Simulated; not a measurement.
## Cu(111) / 2 layers Ni(111) / Cu(111): conductance against the energy step

Wanted: the least effort in the energy step that serves for the transmission of Cu(111) / 2 layers Ni(111) / Cu(111).

Main program and level: unnamed code; plane-wave DFT, PBE, PAW files, collinear spin; ballistic transport by layer matching (Landauer), zero bias.

### 1. The starting structure

The cell holds 12 atoms: 10 Cu and 2 Ni. Cell: a = 2.556 Å, b = 2.556 Å, c = 24.738 Å, α = 90.0°, β = 90.0°, γ = 120.0°. It derives from Cu and Ni. Regions: lead, 10 atoms (10 Cu); films, 2 atoms (2 Ni). The structure is stacked along c, and the current runs across the ab planes.

### 2. Rung 1

This rung of a ladder sets the energy step to 0.038 eV. Energies from -0.27 to 0.27 eV in steps of 0.038 eV cover the slope of the Fermi function at 300 K, so the program can form a conductance.

input.yaml

```yaml
crystal:
  lattice:
    - [2.5561627297, 0.0, 0.0]
    - [-1.2780813649, 2.2137018601, 0.0]
    - [0.0, 0.0, 24.7379448128]
  atoms:
    - { symbol: Cu, position: [0.0, 0.0, 0.0421841455] }
    - { symbol: Cu, position: [0.3333333333, 0.6666666667, 0.1265524366] }
    - { symbol: Cu, position: [0.6666666667, 0.3333333333, 0.2109207277] }
    - { symbol: Cu, position: [0.0, 0.0, 0.2952890188] }
    - { symbol: Ni, position: [0.3333333333, 0.6666666667, 0.3765524366], spin: 1.0 }
    - { symbol: Ni, position: [0.6666666667, 0.3333333333, 0.4547109812], spin: 1.0 }
    - { symbol: Cu, position: [0.0, 0.0, 0.535974399] }
    - { symbol: Cu, position: [0.3333333333, 0.6666666667, 0.6203426901] }
    - { symbol: Cu, position: [0.6666666667, 0.3333333333, 0.7047109812] }
    - { symbol: Cu, position: [0.0, 0.0, 0.7890792723] }
    - { symbol: Cu, position: [0.3333333333, 0.6666666667, 0.8734475634] }
    - { symbol: Cu, position: [0.6666666667, 0.3333333333, 0.9578158545] }
magnetization:
  spin_polarized: true
kpoints:
  mp_grid: { grid: [14, 14, 1] }
hamiltonian:
  xc: pbe
scf:
  occupations: { method: fermi_dirac, width: 0.1 }
output:
  transmission:
    leads: [[0, 1]]
    kmesh: [22, 22]
    e_range: [-0.27, 0.27]
    de: 0.038
```

The run is started by

```
$ dft run input.yaml --threads 4 --pin off --max-ram 8192MiB --backend cpu --events-out ev --progress --plain --runs-dir out
```

Numbers of over 12 decimals in the logs are rounded to 6 here.

Output:

```text
Engine: dft, aarch64-unknown-linux-gnu
Pseudopotentials: kind: paw
Pseudopotential: Cu, paw, valence charge 19, recommended cutoff 420 eV (normal), Cu.paw
Pseudopotential: Ni, paw, valence charge 18, recommended cutoff 420 eV (normal), Ni.paw
Functional definition: PBE
  parameter kappa = 0.804
  parameter beta = 0.066725
  exchange = pbe_x(kappa = kappa, mu = beta*pi^2/3)
  correlation = pbe_c(beta = beta)
Crystal: 12 atoms, lattice volume = 139.982 Å³
Basis set: ecut = 420 eV, 2789 PW (Γ)
Bands: 137, of which v1, the nominal top of the filled ones, is band 113 counted from 1 (112 counted from 0)
Symmetry: 12 space group operations
Space group: P-3m1 (ITA 164), of the structure as read, at distance tolerance 5.2e-5 Å
Magnetic group: BNS 164.85 (UNI 1315), of the structure as read, at distance tolerance 5.2e-5 Å
k-points: 24 of 196
Non-local potential: Cu, projectors of the file, l = 0: 3, l = 1: 2, l = 2: 3, l = 3: 1
Non-local potential: Ni, projectors of the file, l = 0: 3, l = 1: 2, l = 2: 3, l = 3: 1
PAW form: soft (Blöchl's): semilocal exchange-correlation on the pseudo side does not see the compensation charge
PAW one-centre angular grid: Cu, 590 points (default); XC on 64 Gauss nodes
PAW one-centre angular grid: Ni, 590 points (default); XC on 64 Gauss nodes
Initial density: superposition of atomic densities (chi_scale 0.1, normalization cell)
Starting moments: Σ|m| = 2 μB on 2 of 12 sites
Initial wavefunctions: pseudopotential atomic-orbital guess
Functional: x = pbe(κ = 0.804, μ = 0.219515), c = pbe(β = 0.066725)
SCF iter   1: F=—  HF=-77938.062652 eV  |F-HF|=—  |Δ(HF+E_count)|=         —  Δρ=1.62e-1 (↑1.45e-1 ↓1.62e-1)  dr2=2.07e2  dr2_m=3.00e0  M=0.215 μB ∫|m|=0.286 μB  β_m=0.30  ethr=3.10e-3  ⟨swp⟩=4.4  Hψ=19625  notcnv=0  defer=178
Mixer restart at iter 1: flushing history
preconditioner: auto → Kerker (q_TF=auto, 2.955 Å⁻¹)  [metal: Δε(μ)=0.003 eV  Ē_g=9.408 eV  σ=0.100 eV  W_gap=0.01  n_scr=64 (ndim 8)  ℏωp=35.8 eV  f_vac=0.000  D(μ)=7.23/eV (n_scr^D=78)]
spin=Collinear: Kerker preconditioning applied to the charge; magnetization (m = ρ↑ − ρ↓) channel mixes plain (no charge-response kernel on spin).
SCF iter   2: F=—  HF=-77933.295545 eV  |F-HF|=—  |Δ(HF+E_count)|=    4.77e0  Δρ=3.50e-2 (↑3.50e-2 ↓3.44e-2)  dr2=3.66e1  dr2_m=8.88e-1  M=0.452 μB ∫|m|=0.533 μB  β_m=0.32  ethr=3.10e-3  ⟨swp⟩=3.0  Hψ=14010  notcnv=0  defer=608
SCF iter   3: F=—  HF=-77932.099811 eV  |F-HF|=—  |Δ(HF+E_count)|=    1.20e0  Δρ=5.57e-2 (↑3.33e-2 ↓5.57e-2)  dr2=6.50e1  dr2_m=8.72e-1  M=0.155 μB ∫|m|=0.219 μB  β_m=0.35  ethr=3.10e-3  ⟨swp⟩=2.3  Hψ=9808  notcnv=0  defer=621
SCF iter   4: F=—  HF=-77931.589959 eV  |F-HF|=—  |Δ(HF+E_count)|=   5.10e-1  Δρ=2.12e-2 (↑1.48e-2 ↓2.12e-2)  dr2=3.29e1  dr2_m=1.21e-1  M=0.088 μB ∫|m|=0.136 μB  β_m=0.36  ethr=3.10e-3  ⟨swp⟩=2.0  Hψ=8013  notcnv=0  defer=612
SCF iter   5: F=—  HF=-77931.339566 eV  |F-HF|=—  |Δ(HF+E_count)|=   2.50e-1  Δρ=1.84e-2 (↑8.20e-3 ↓1.84e-2)  dr2=1.65e1  dr2_m=5.14e-2  M=0.075 μB ∫|m|=0.115 μB  β_m=0.32  ethr=3.10e-3  ⟨swp⟩=2.0  Hψ=8005  notcnv=0  defer=624
SCF iter   6: F=—  HF=-77931.129765 eV  |F-HF|=—  |Δ(HF+E_count)|=   2.10e-1  Δρ=9.58e-3 (↑3.62e-3 ↓9.58e-3)  dr2=6.25e-1  dr2_m=1.75e-2  M=0.342 μB ∫|m|=0.393 μB  β_m=0.41  ethr=3.10e-3  ⟨swp⟩=2.0  Hψ=7003  notcnv=0  defer=624
SCF iter   7: F=—  HF=-77931.169987 eV  |F-HF|=—  |Δ(HF+E_count)|=   4.02e-2  Δρ=1.17e-2 (↑4.76e-3 ↓1.17e-2)  dr2=1.15e-1  dr2_m=6.43e-2  M=0.502 μB ∫|m|=0.576 μB  β_m=0.65  ethr=2.76e-4  ⟨swp⟩=2.0  Hψ=7986  notcnv=0  defer=635
SCF iter   8: F=—  HF=-77931.199465 eV  |F-HF|=—  |Δ(HF+E_count)|=   2.95e-2  Δρ=6.79e-3 (↑6.79e-3 ↓6.10e-3)  dr2=9.99e-1  dr2_m=1.32e-3  M=0.546 μB ∫|m|=0.653 μB  β_m=0.51  ethr=5.11e-5  ⟨swp⟩=2.0  Hψ=10196  notcnv=0  defer=635  recentre
SCF iter   9: F=—  HF=-77931.178434 eV  |F-HF|=—  |Δ(HF+E_count)|=   2.10e-2  Δρ=6.70e-3 (↑4.68e-3 ↓6.70e-3)  dr2=5.72e-2  dr2_m=3.16e-2  M=0.653 μB ∫|m|=0.772 μB  β_m=0.62  ethr=5.11e-5  ⟨swp⟩=2.0  Hψ=10981  notcnv=0  defer=634
[...]
SCF iter  15: F=—  HF=-77931.175407 eV  |F-HF|=—  |Δ(HF+E_count)|=   2.32e-6  Δρ=4.23e-5 (↑2.27e-5 ↓4.23e-5)  dr2=1.48e-5  dr2_m=3.01e-7  M=0.763 μB ∫|m|=0.928 μB  β_m=0.57  ethr=4.52e-8  ⟨swp⟩=1.6  Hψ=7079  notcnv=0  defer=621
SCF iter  16: F=—  HF=-77931.175408 eV  |F-HF|=—  |Δ(HF+E_count)|=   1.66e-6  Δρ=5.30e-5 (↑4.37e-5 ↓5.30e-5)  dr2=2.23e-5  dr2_m=5.78e-7  M=0.763 μB ∫|m|=0.929 μB  β_m=0.46  ethr=6.56e-9  ⟨swp⟩=2.1  Hψ=8105  notcnv=0  defer=621
SCF iter  17: F=—  HF=-77931.175408 eV  |F-HF|=—  |Δ(HF+E_count)|=   8.01e-7  Δρ=1.39e-5 (↑1.26e-5 ↓1.39e-5)  dr2=1.13e-6  dr2_m=4.30e-8  M=0.762 μB ∫|m|=0.928 μB  β_m=0.65  ethr=6.56e-9  ⟨swp⟩=1.6  Hψ=6999  notcnv=0  defer=621
SCF iter  18: F=—  HF=-77931.175408 eV  |F-HF|=—  |Δ(HF+E_count)|=   6.31e-8  Δρ=1.68e-5 (↑8.35e-6 ↓1.68e-5)  dr2=3.33e-6  dr2_m=3.34e-8  M=0.762 μB ∫|m|=0.928 μB  β_m=0.65  ethr=5.02e-10  ⟨swp⟩=2.2  Hψ=8731  notcnv=0  defer=621
SCF iter  19: F=—  HF=-77931.175408 eV  |F-HF|=—  |Δ(HF+E_count)|=   1.36e-7  Δρ=2.63e-5 (↑1.21e-5 ↓2.63e-5)  dr2=2.30e-6  dr2_m=9.44e-8  M=0.763 μB ∫|m|=0.928 μB  β_m=0.46  ethr=5.02e-10  ⟨swp⟩=2.0  Hψ=9967  notcnv=0  defer=621
SCF iter  20: F=—  HF=-77931.175408 eV  |F-HF|=—  |Δ(HF+E_count)|=   9.28e-8  Δρ=8.28e-6 (↑4.61e-6 ↓8.28e-6)  dr2=1.78e-7  dr2_m=1.11e-8  M=0.763 μB ∫|m|=0.928 μB  β_m=0.53  ethr=5.02e-10  ⟨swp⟩=2.0  Hψ=7899  notcnv=0  defer=621
SCF iter  21: F=—  HF=-77931.175408 eV  |F-HF|=—  |Δ(HF+E_count)|=   1.15e-8  Δρ=2.52e-6 (↑2.07e-6 ↓2.52e-6)  dr2=1.47e-8  dr2_m=4.18e-10  M=0.763 μB ∫|m|=0.928 μB  β_m=0.49  ethr=7.86e-11  ⟨swp⟩=1.1  Hψ=6666  notcnv=0  defer=621
SCF iter  22: F=—  HF=-77931.175408 eV  |F-HF|=—  |Δ(HF+E_count)|=   1.99e-9  Δρ=5.24e-6 (↑1.85e-6 ↓5.24e-6)  dr2=3.70e-7  dr2_m=4.15e-9  M=0.763 μB ∫|m|=0.928 μB  β_m=0.49  ethr=6.50e-12  ⟨swp⟩=2.1  Hψ=9550  notcnv=0  defer=621
SCF iter  23: F=—  HF=-77931.175408 eV  |F-HF|=—  |Δ(HF+E_count)|=   2.05e-9  Δρ=2.90e-6 (↑1.03e-6 ↓2.90e-6)  dr2=1.03e-7  dr2_m=1.31e-9  M=0.763 μB ∫|m|=0.928 μB  β_m=0.52  ethr=6.50e-12  ⟨swp⟩=1.0  Hψ=6586  notcnv=0  defer=621
SCF iter  24: F=-77931.175408 eV  HF=-77931.175408 eV  |F-HF|=2.42e-9  |Δ(HF+E_count)|=  7.71e-10  Δρ=5.50e-7 (↑4.65e-7 ↓5.50e-7)  dr2=2.28e-9  dr2_m=1.55e-11  M=0.763 μB ∫|m|=0.928 μB  ethr=6.50e-12  ⟨swp⟩=9.0  Hψ=23433  notcnv=0
SCF 1 converged in 24 iterations: F = -77931.175408 eV  dr2 = 2.28e-9
  greatest PAW one-centre occupation: 1.001 electrons in one spin orbital (limit 2), on the Ni atom at site 5 (counted from 0), in its partial waves of l = 1
transmission: 345 of 3432 steps passed
transmission: 687 of 3432 steps passed
[...]
transmission: 3432 of 3432 steps passed
SCF converged after 24 iterations
Magnetization: 0.7625 μB (113.3813 up, 112.6187 down)
Absolute magnetization: 0.9337 μB (∫|ρ↑−ρ↓|, with the PAW one-centre terms)
Spin contamination: 0.0724 ħ² per cell (⟨S²⟩ above its minimum at these occupations)
Per-site moments (μB) at R_I (Å): [(-0.000486946, 1.054417), (0.000720394, 1.054417), (-0.00112546, 1.054417), (-0.000469046, 1.028710), (0.412500, 1.003346), (0.412500, 1.003346), (-0.000469046, 1.028710), (-0.00112546, 1.054417), (0.000720394, 1.054417), (-0.000486946, 1.054417), (2.6338771696167696e-5, 1.054417), (2.6338771696346948e-5, 1.054417)]
Free energy (F): -77931.175408 eV
Harris-Foulkes:  -77931.175408 eV  (|F-HF|=2.42e-9)
Internal energy: -77930.940705 eV  (E = F + TS)
E sigma→0 (E₀):  -77931.058057 eV
Entropy (-TS):   -0.234702 eV (-19.559 meV/atom)
Fermi energy:    16.931128 eV
--- Per-component energies (eV) ---
  E_band       = -4165.106088
  E_kinetic    = 3564.247724
  E_local      = -47428.177747  (includes V_loc(G=0)·N_el)
  E_nonlocal   = 5169.578095
  E_hartree    = 20736.160775
  E_xc         = -1065.368480
  E_vxc        = -1374.691237  (∫ρ·V_xc dr)
  E_paw        = -19887.980870  (= ΣΔE_a)
  E_vpaw       = -5568.390530  (= ΣTr[D̂ρ^β])
  E_aug_tail   = 0.003918  (compensation charges beyond the density's cutoff)
  E_ewald      = -39019.404121
  E_smearing   = -0.234702  (= −TS)
  E_closure    = -0.000000  (closes the sum)
  Σ components = -77931.175408   (vs F -77931.175408, Δ=0.00e0)
--- Band table (eV; the first three rows and the last of 48) ---
  k-point 0 ↑: bands = [... 109 lower, 15.1779, 15.2624, 15.3124, 15.3124, 15.3379, 15.3379, 15.9266, 15.9266, ... 20 higher]
  k-point 1 ↑: bands = [... 109 lower, 15.2534, 15.2884, 15.3589, 15.3651, 15.6130, 15.8269, 15.9211, 16.0896, ... 20 higher]
  k-point 2 ↑: bands = [... 109 lower, 15.3259, 15.3515, 15.4345, 15.6471, 15.8181, 15.9226, 16.1734, 16.4532, ... 20 higher]
  k-point 23 ↓: bands = [... 109 lower, 19.5557, 19.6107, 19.6725, 19.8131, 20.0123, 20.1915, 20.5400, 20.6710, ... 20 higher]
--- Transmission ---
  basis      : 55 plane waves across, 33 finite elements along
  points     : 52, standing for a mesh of 22 x 22
  filling    : by the input's occupations and mesh, since the crystals that have channels conduct as metals do. If one of these is a semiconductor, that mesh has misplaced its level
  energies   : 15 from -0.270000 to 0.262000 eV about the Fermi level, 0.038000 eV apart; the leads are filled to 0.000000 eV, and channels, transmission and decay are at -0.004000 eV
  crystal 0  : Cu1, at the sites [0, 1], period 2.0871 Å, over 20.87 Å; its Hamiltonian steps by up to 3.2 meV
    offset         : up to 0.0000 Å between an atom of the period and one for which it stands
    filled         : 4.7 meV under the level at which it is neutral
    channels       : 7.871901e-1 up, 7.871901e-1 down
    conductance    : 1.0800e15 S/m² at 300 K; may be off by some 0.0 % by where its bands' edges are placed, 5.5 % from the k-mesh, 0.0 % from the distance to neutral
    slowest decay  : 0.0451 /Å at (0.0909, 0.0000)
  junction   : crystal 0 to crystal 0, -1.39 to 21.26 Å
    transmission   : 6.360202e-1 up, 5.140003e-1 down
    conductance    : 7.8486e14 S/m² at 300 K (7.7681e14 on every other point, 7.8136e14 on every other energy)
    error estimate : 0.4 % from the energy spacing and 0.0 % from band edges of the leads and from resonances (wavevectors taken as independent; lower de), 2.8 % from the k-mesh, 1.4 % from the steps of its leads' Hamiltonians or their offsets (lay more layers), 0.1 % from the distance to neutral
    resistance     : 3.1034e-4 Ω µm² beyond half of each lead's own
```

Wall time 79 s (4 threads of Arm Neoverse V1, shared host); peak memory 1.2 GiB; 5 min of CPU time.

Numbers from this step:

```yaml
free_energy: -77931.1754 eV
energy_at_zero_smearing: -77931.0581 eV
fermi_energy: 16.93 eV
magnetization: 0.7625 μB
absolute_magnetization: 0.9337 μB
cell_area: 5.659 Å²
step_of_the_lead_s_potential: 3.2 meV
ballistic_conductance_of_the_lead: 1.08e15 S/m²
estimated_errors_of_the_lead_s_conductance: 0, 5.5, 0 % (band edges, k-mesh, distance from neutral)
lead_conductance_per_cell: 0.7887 G₀
conductance_of_the_junction: 7.85e14 S/m²
junction_conductance_per_cell: 0.5732 G₀
estimated_errors_of_the_junction_s_conductance: 0.4, 0, 2.8, 1.4, 0.1 % (energy step, band edges, k-mesh, leads' steps, distance from neutral)
area_resistance_that_the_stack_adds_contact_term_taken_off_spin_by_spin: 0.3103 fΩ m²
```

Per spin. The transmission, zone mean by energy, zero at the Fermi level:

```
energy (eV)   T up  T down
     -0.270  0.585   0.589
     -0.232  0.595   0.633
     -0.194  0.599   0.613
     -0.156  0.592   0.576
     -0.118  0.593   0.528
     -0.080  0.621   0.492
     -0.042  0.632   0.484
     -0.004  0.636   0.514
      0.034  0.638   0.522
      0.072  0.642   0.521
      0.110  0.644   0.517
      0.148  0.644   0.536
      0.186  0.643   0.548
      0.224  0.644   0.554
      0.262  0.648   0.555
```

Per spin. Table of open channels, zone mean, lead up = lead down by energy, zero at the Fermi level:

```
energy (eV)  open channels, zone mean, lead up = lead down
     -0.270                                          0.800
     -0.232                                          0.800
     -0.194                                          0.800
     -0.156                                          0.800
     -0.118                                          0.800
     -0.080                                          0.800
     -0.042                                          0.787
     -0.004                                          0.787
      0.034                                          0.787
      0.072                                          0.787
      0.110                                          0.787
      0.148                                          0.787
      0.186                                          0.787
      0.224                                          0.812
      0.262                                          0.812
```

Transmission over k1 and k2. At -0.0040 eV from the Fermi level (the log's summary may quote the solved energy on the other side of it), spin up.

Values, 12 rows by 16 columns, each cell a mean:
```
0.80 0.85 0.90 0.76 0.66 0.69 0.87 0.97 0.80 0.61 0.05 0.00 0.00 0.00 0.00 0.06
0.34 0.89 0.99 1.00 1.00 1.00 1.00 1.00 0.96 0.95 0.40 0.02 0.00 0.00 0.00 0.00
0.16 0.74 1.00 1.00 0.99 0.99 0.99 0.99 0.99 1.00 0.90 0.37 0.06 0.00 0.00 0.00
0.18 0.73 0.99 1.00 0.99 0.94 0.89 0.88 0.94 0.98 1.00 0.92 0.57 0.16 0.02 0.00
0.52 0.92 1.00 1.00 0.99 0.88 0.48 0.23 0.39 0.81 0.97 1.00 1.00 0.84 0.51 0.22
0.96 0.82 0.95 1.00 0.99 0.89 0.39 0.00 0.00 0.16 0.75 0.97 0.99 1.00 0.87 0.88
0.71 0.68 0.92 1.00 1.00 0.98 0.86 0.42 0.00 0.00 0.55 0.94 0.99 1.00 0.99 0.97
0.12 0.03 0.17 0.58 0.91 1.00 0.99 0.93 0.74 0.68 0.80 0.94 0.99 1.00 0.99 0.70
0.04 0.00 0.00 0.05 0.29 0.82 1.00 0.99 0.98 0.97 0.97 0.98 0.99 1.00 0.99 0.55
0.06 0.00 0.00 0.00 0.01 0.23 0.80 0.99 1.00 1.00 1.00 1.00 1.00 1.00 1.00 0.73
0.30 0.01 0.00 0.00 0.00 0.01 0.31 0.88 0.79 0.99 0.96 0.93 0.94 0.97 0.86 0.89
0.87 0.41 0.11 0.04 0.03 0.05 0.19 0.80 0.95 0.82 0.42 0.22 0.21 0.35 0.60 0.88
```
Columns: k1 (b1) from -0.5 to 0.455; rows upwards: k2 (b2) from -0.5 to 0.455.

The lead's potential steps by 3.2 meV from period to period, small in itself. The program estimates the junction's conductance to 2.8 % from the k-mesh, 0.1 % from the leads' distance from neutral and 1.4 % from their steps.

By hand: 1/G − 1/G_lead = 1/0.7849 − 1/1.08 = 0.348 fΩ m² with G in 10¹⁵ S/m²; the program, which takes the two spins apart, gives 0.310.

### 3. Rung 2

This rung of a ladder sets the energy step to 0.026 eV.

Changes to input.yaml since step 2:

```diff
@@ -31,2 +31,2 @@
     e_range: [-0.27, 0.27]
-    de: 0.038
+    de: 0.026
```

Output:

```text
[...]
Crystal: 12 atoms, lattice volume = 139.982 Å³
Basis set: ecut = 420 eV, 2789 PW (Γ)
Bands: 137, of which v1, the nominal top of the filled ones, is band 113 counted from 1 (112 counted from 0)
Symmetry: 12 space group operations
[...]
k-points: 24 of 196
[...]
Starting moments: Σ|m| = 2 μB on 2 of 12 sites
[...]
points     : 52, standing for a mesh of 22 x 22
[...]
filled         : 4.7 meV under the level at which it is neutral
    channels       : 7.871901e-1 up, 7.871901e-1 down
[...]
slowest decay  : 0.0421 /Å at (0.0909, 0.0000)
  junction   : crystal 0 to crystal 0, -1.39 to 21.26 Å
    transmission   : 6.356949e-1 up, 5.151800e-1 down
[...]
resistance     : 3.1027e-4 Ω µm² beyond half of each lead's own
[key lines of the parts left out:]
SCF converged after 24 iterations
Magnetization: 0.7625 μB (113.3813 up, 112.6187 down)
Free energy (F): -77931.175408 eV
Fermi energy:    16.931128 eV
```

Elapsed: 86 s, on 4 threads; peak memory 1.2 GiB; 5.4 min of CPU time.

This step gave:

```yaml
estimated_errors_of_the_junction_s_conductance: 0.3, 0, 2.8, 1.5, 0.1 % (energy step, band edges, k-mesh, leads' steps, distance from neutral)
```

The conductance of the junction is 7.8e14 S/m², 0.0064 % over the 7.8e14 S/m² of the last finished run, within the error estimates, leads' steps apart, of 2.8 and 2.8 %.

(Part 1 of 2 ends here.)

[Logs are printed without paths, hosts, clocks, repeated set-up lines and the standing remarks that a program may print on its own settings, such as how far it seeks lower states.]

[Hosts, paths, dates, database ids (printed as entryN), source tags and the programs' standing remarks are cut or masked in the printed files.]
